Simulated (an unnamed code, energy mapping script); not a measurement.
# Spin model of LiCoSe2 in the alpha-NaFeO2 structure from collinear orders, part 2 of 2

Wanted: the magnetic order of LiCoSe2 in the alpha-NaFeO2 structure, its couplings and an estimate of its ordering temperature, by PBE+U (1.75 eV).

PBE with U = 1.75 eV on Co d, ortho-atomic projectors; plane waves, U on orthogonalised atomic orbitals unless named otherwise, collinear spin, no spin–orbit coupling.

So far. Step 3 (Order 1: parallel, cell A of 8 atoms): The run ends non-magnetic, not as typed: a moment turned or collapsed in the SCF or in the program's search for a lower state. Step 4 (Run 2 (parallel; cell B, 8 atoms)): The run ends non-magnetic, not as typed: a moment turned or collapsed in the SCF or in the program's search for a lower state.

### 5. Run 3 (parallel; cell C, 8 atoms)

A new cell needs its own zero of energy.

This run holds the same structure in another cell (b 6.315 → 3.690 Å, c 6.391 → 12.079 Å, α 109.7 → 81.2°, β 90.0 → 81.2°, γ 90.0 → 60.0°).

File input.yaml:

```yaml
crystal:
  lattice:
    - [1.844920076, -3.195495308, 0.0]
    - [3.689840152, 0.0, 0.0]
    - [1.844920076, -1.065165102, 11.88951098]
  atoms:
    - { symbol: Li, position: [0.0, 0.0, 0.0] }
    - { symbol: Li, position: [0.5, 0.5, 0.5] }
    - { symbol: Co, position: [0.75, 0.75, 0.75], spin: 3.0 }
    - { symbol: Co, position: [0.25, 0.25, 0.25], spin: 3.0 }
    - { symbol: Se, position: [0.87727078, 0.87727078, 0.36818766] }
    - { symbol: Se, position: [0.37727078, 0.37727078, 0.86818766] }
    - { symbol: Se, position: [0.62272922, 0.62272922, 0.13181234] }
    - { symbol: Se, position: [0.12272922, 0.12272922, 0.63181234] }
magnetization:
  spin_polarized: true
kpoints:
  mp_grid: { grid: [10, 10, 10] }
hamiltonian:
  xc: pbe
  hubbard:
    sites:
      - { species: Co, l: d, u_eff: 1.75 }
      - { site: 2, l: d, u_eff: 1.75, starting_ns: [{ spin: up, occupation_matrix: co2_major }, { spin: down, occupation_matrix: co2_minor }] }
      - { site: 3, l: d, u_eff: 1.75, starting_ns: [{ spin: up, occupation_matrix: co2_major }, { spin: down, occupation_matrix: co2_minor }] }
    projectors: ortho-atomic
    occupation_matrices:
      co2_major:
        matrix:
          - [0.979, 0.0, 0.0, 0.0, 0.0]
          - [0.0, 0.646, 0.0, 0.0, 0.23]
          - [0.0, 0.0, 0.646, 0.23, 0.0]
          - [0.0, 0.0, 0.23, 0.822, 0.0]
          - [0.0, 0.23, 0.0, 0.0, 0.822]
      co2_minor:
        matrix:
          - [0.979, 0.0, 0.0, 0.0, 0.0]
          - [0.0, 0.646, 0.0, 0.0, 0.23]
          - [0.0, 0.0, 0.646, 0.23, 0.0]
          - [0.0, 0.0, 0.23, 0.822, 0.0]
          - [0.0, 0.23, 0.0, 0.0, 0.822]
scf:
  occupations: { method: fermi_dirac, width: 0.05 }
output:
  eigenvalues: true
```

Launch:

```sh
$ dft run input.yaml --threads 4 --pin off --max-ram 8192MiB --backend cpu --events-out ev --progress --plain --runs-dir out
```

Numbers of over 12 decimals in the logs are rounded to 6 here.

Log:

```text
[...]
Crystal: 8 atoms, lattice volume = 140.188 Å³
Basis set: ecut = 420 eV, 2739 PW (Γ)
Bands: 66, of which v1, the nominal top of the filled ones, is band 52 counted from 1 (51 counted from 0)
Symmetry: 24 space group operations
[...]
k-points: 116 of 1000
[...]
Starting moments: Σ|m| = 6 μB on 2 of 8 sites
[...]
k-point 1 ↑: bands = [... 48 lower, 8.8114, 8.9934, 8.9934, 9.0916, 10.5217, 10.5217, 10.5937, 10.5937, ... 10 higher]
  k-point 2 ↑: bands = [... 48 lower, 8.8248, 8.9617, 8.9795, 8.9795, 10.5276, 10.5276, 10.5888, 10.5888, ... 10 higher]
  k-point 115 ↓: bands = [... 48 lower, 7.9395, 7.9395, 8.0440, 8.0440, 9.5978, 9.5978, 9.8240, 9.8240, ... 10 higher]
Occupation matrices written to <dir>
[key lines of the parts left out:]
SCF converged after 28 iterations
Magnetization: -0.0000 μB (52.0000 up, 52.0000 down)
Free energy (F): -32539.797401 eV
Fermi energy:    9.186182 eV
```

The job ended after 70 s (4 threads of Arm Neoverse V2, shared host; peak memory 1.8 GiB; 4.6 min of CPU time).

The run ends non-magnetic, not as typed: a moment turned or collapsed in the SCF or in the program's search for a lower state.

### 6. Parallel start in cell D (12 atoms)

The parallel order again, as the reference for this cell.

File input.yaml:

```yaml
crystal:
  lattice:
    - [-3.689840152, 0.0, 0.0]
    - [-1.844920076, 1.065165103, 5.94475549]
    - [-1.844920076, 9.586485924, 0.0]
  atoms:
    - { symbol: Li, position: [0.0, 0.0, 0.0] }
    - { symbol: Li, position: [0.333333333, 0.0, 0.333333333] }
    - { symbol: Li, position: [0.666666667, 0.0, 0.666666667] }
    - { symbol: Co, position: [0.333333333, 0.5, 0.833333333], spin: 3.0 }
    - { symbol: Co, position: [0.666666667, 0.5, 0.166666667], spin: 3.0 }
    - { symbol: Co, position: [0.0, 0.5, 0.5], spin: 3.0 }
    - { symbol: Se, position: [0.67272208, 0.73637532, 0.91818052] }
    - { symbol: Se, position: [0.006055413, 0.73637532, 0.251513853] }
    - { symbol: Se, position: [0.339388747, 0.73637532, 0.584847187] }
    - { symbol: Se, position: [0.993944587, 0.26362468, 0.748486147] }
    - { symbol: Se, position: [0.32727792, 0.26362468, 0.08181948] }
    - { symbol: Se, position: [0.660611253, 0.26362468, 0.415152813] }
magnetization:
  spin_polarized: true
kpoints:
  mp_grid: { grid: [9, 9, 9] }
hamiltonian:
  xc: pbe
  hubbard:
    sites:
      - { species: Co, l: d, u_eff: 1.75 }
      - { site: 3, l: d, u_eff: 1.75, starting_ns: [{ spin: up, occupation_matrix: co2_major }, { spin: down, occupation_matrix: co2_minor }] }
      - { site: 4, l: d, u_eff: 1.75, starting_ns: [{ spin: up, occupation_matrix: co2_major }, { spin: down, occupation_matrix: co2_minor }] }
      - { site: 5, l: d, u_eff: 1.75, starting_ns: [{ spin: up, occupation_matrix: co2_major }, { spin: down, occupation_matrix: co2_minor }] }
    projectors: ortho-atomic
    occupation_matrices:
      co2_major:
        matrix:
          - [0.979, 0.0, 0.0, 0.0, 0.0]
          - [0.0, 0.646, 0.0, 0.0, 0.23]
          - [0.0, 0.0, 0.646, 0.23, 0.0]
          - [0.0, 0.0, 0.23, 0.822, 0.0]
          - [0.0, 0.23, 0.0, 0.0, 0.822]
      co2_minor:
        matrix:
          - [0.979, 0.0, 0.0, 0.0, 0.0]
          - [0.0, 0.646, 0.0, 0.0, 0.23]
          - [0.0, 0.0, 0.646, 0.23, 0.0]
          - [0.0, 0.0, 0.23, 0.822, 0.0]
          - [0.0, 0.23, 0.0, 0.0, 0.822]
scf:
  occupations: { method: fermi_dirac, width: 0.05 }
output:
  eigenvalues: true
```

Log:

```text
[...]
Crystal: 12 atoms, lattice volume = 210.281 Å³
Basis set: ecut = 420 eV, 4125 PW (Γ)
Bands: 99, of which v1, the nominal top of the filled ones, is band 78 counted from 1 (77 counted from 0)
Symmetry: 12 space group operations
[...]
k-points: 205 of 729
[...]
Starting moments: Σ|m| = 9 μB on 3 of 12 sites
[...]
k-point 0 ↑: bands = [... 74 lower, 8.2940, 8.9982, 8.9982, 9.1377, 9.8729, 9.8729, 9.9600, 9.9600, ... 17 higher]
  k-point 1 ↑: bands = [... 74 lower, 8.4429, 8.9277, 8.9935, 9.1357, 9.8170, 9.9119, 9.9348, 9.9946, ... 17 higher]
  k-point 2 ↑: bands = [... 74 lower, 8.5837, 8.7432, 8.9774, 9.1132, 9.7579, 9.9173, 9.9267, 10.0413, ... 17 higher]
  k-point 204 ↓: bands = [... 74 lower, 7.9212, 7.9344, 8.0768, 8.0964, 9.3859, 9.7748, 9.8593, 10.1176, ... 17 higher]
Occupation matrices written to <dir>
[key lines of the parts left out:]
SCF converged after 29 iterations
Magnetization: -0.0000 μB (78.0000 up, 78.0000 down)
Free energy (F): -48809.695942 eV
Fermi energy:    9.182423 eV
```

Wall time 4.6 min (4 threads); peak memory 5.7 GiB; 18 min of CPU time.

The run ends non-magnetic, not as typed: a moment turned or collapsed in the SCF or in the program's search for a lower state.

### 7. The fit

Each energy difference is a sum of couplings weighted by the pairs that the order reverses. A few near shells are fitted to the differences by least squares. Energies are those extrapolated to zero occupation width, not the free energies F.

Energies from the parallel order of the same cell:

```csv
order,atoms,energy (meV a magnetic atom),moments (μB),moments kept as typed
parallel in cell A (typed; ended non-magnetic),8,-,0.00,no
parallel in cell B (typed; ended non-magnetic),8,-,0.00,no
parallel in cell C (typed; ended non-magnetic),8,-,0.00,no
parallel in cell D (typed; ended non-magnetic),12,-,0.00,no
```

No pair of orders in one cell converged with its signs kept, so no coupling can be fitted.

### 8. What came out

| Quantity | Value |
| --- | --- |
| couplings | not obtained |

In words: Only parallel starts were run, since none kept its moments as typed; they end non-magnetic.

[Logs and program files are shortened in this print: banners, set-up blocks, solver, clock and traceback lines can be left out without a mark of their own.]

[Logs are printed without paths, hosts, clocks, repeated set-up lines and the standing remarks that a program may print on its own settings, such as how far it seeks lower states.]

[Hosts, paths, dates, database ids (printed as entryN), source tags and the programs' standing remarks are cut or masked in the printed files.]

[Where a cell is said to come from a database of computed structures, the database is the Materials Project.]
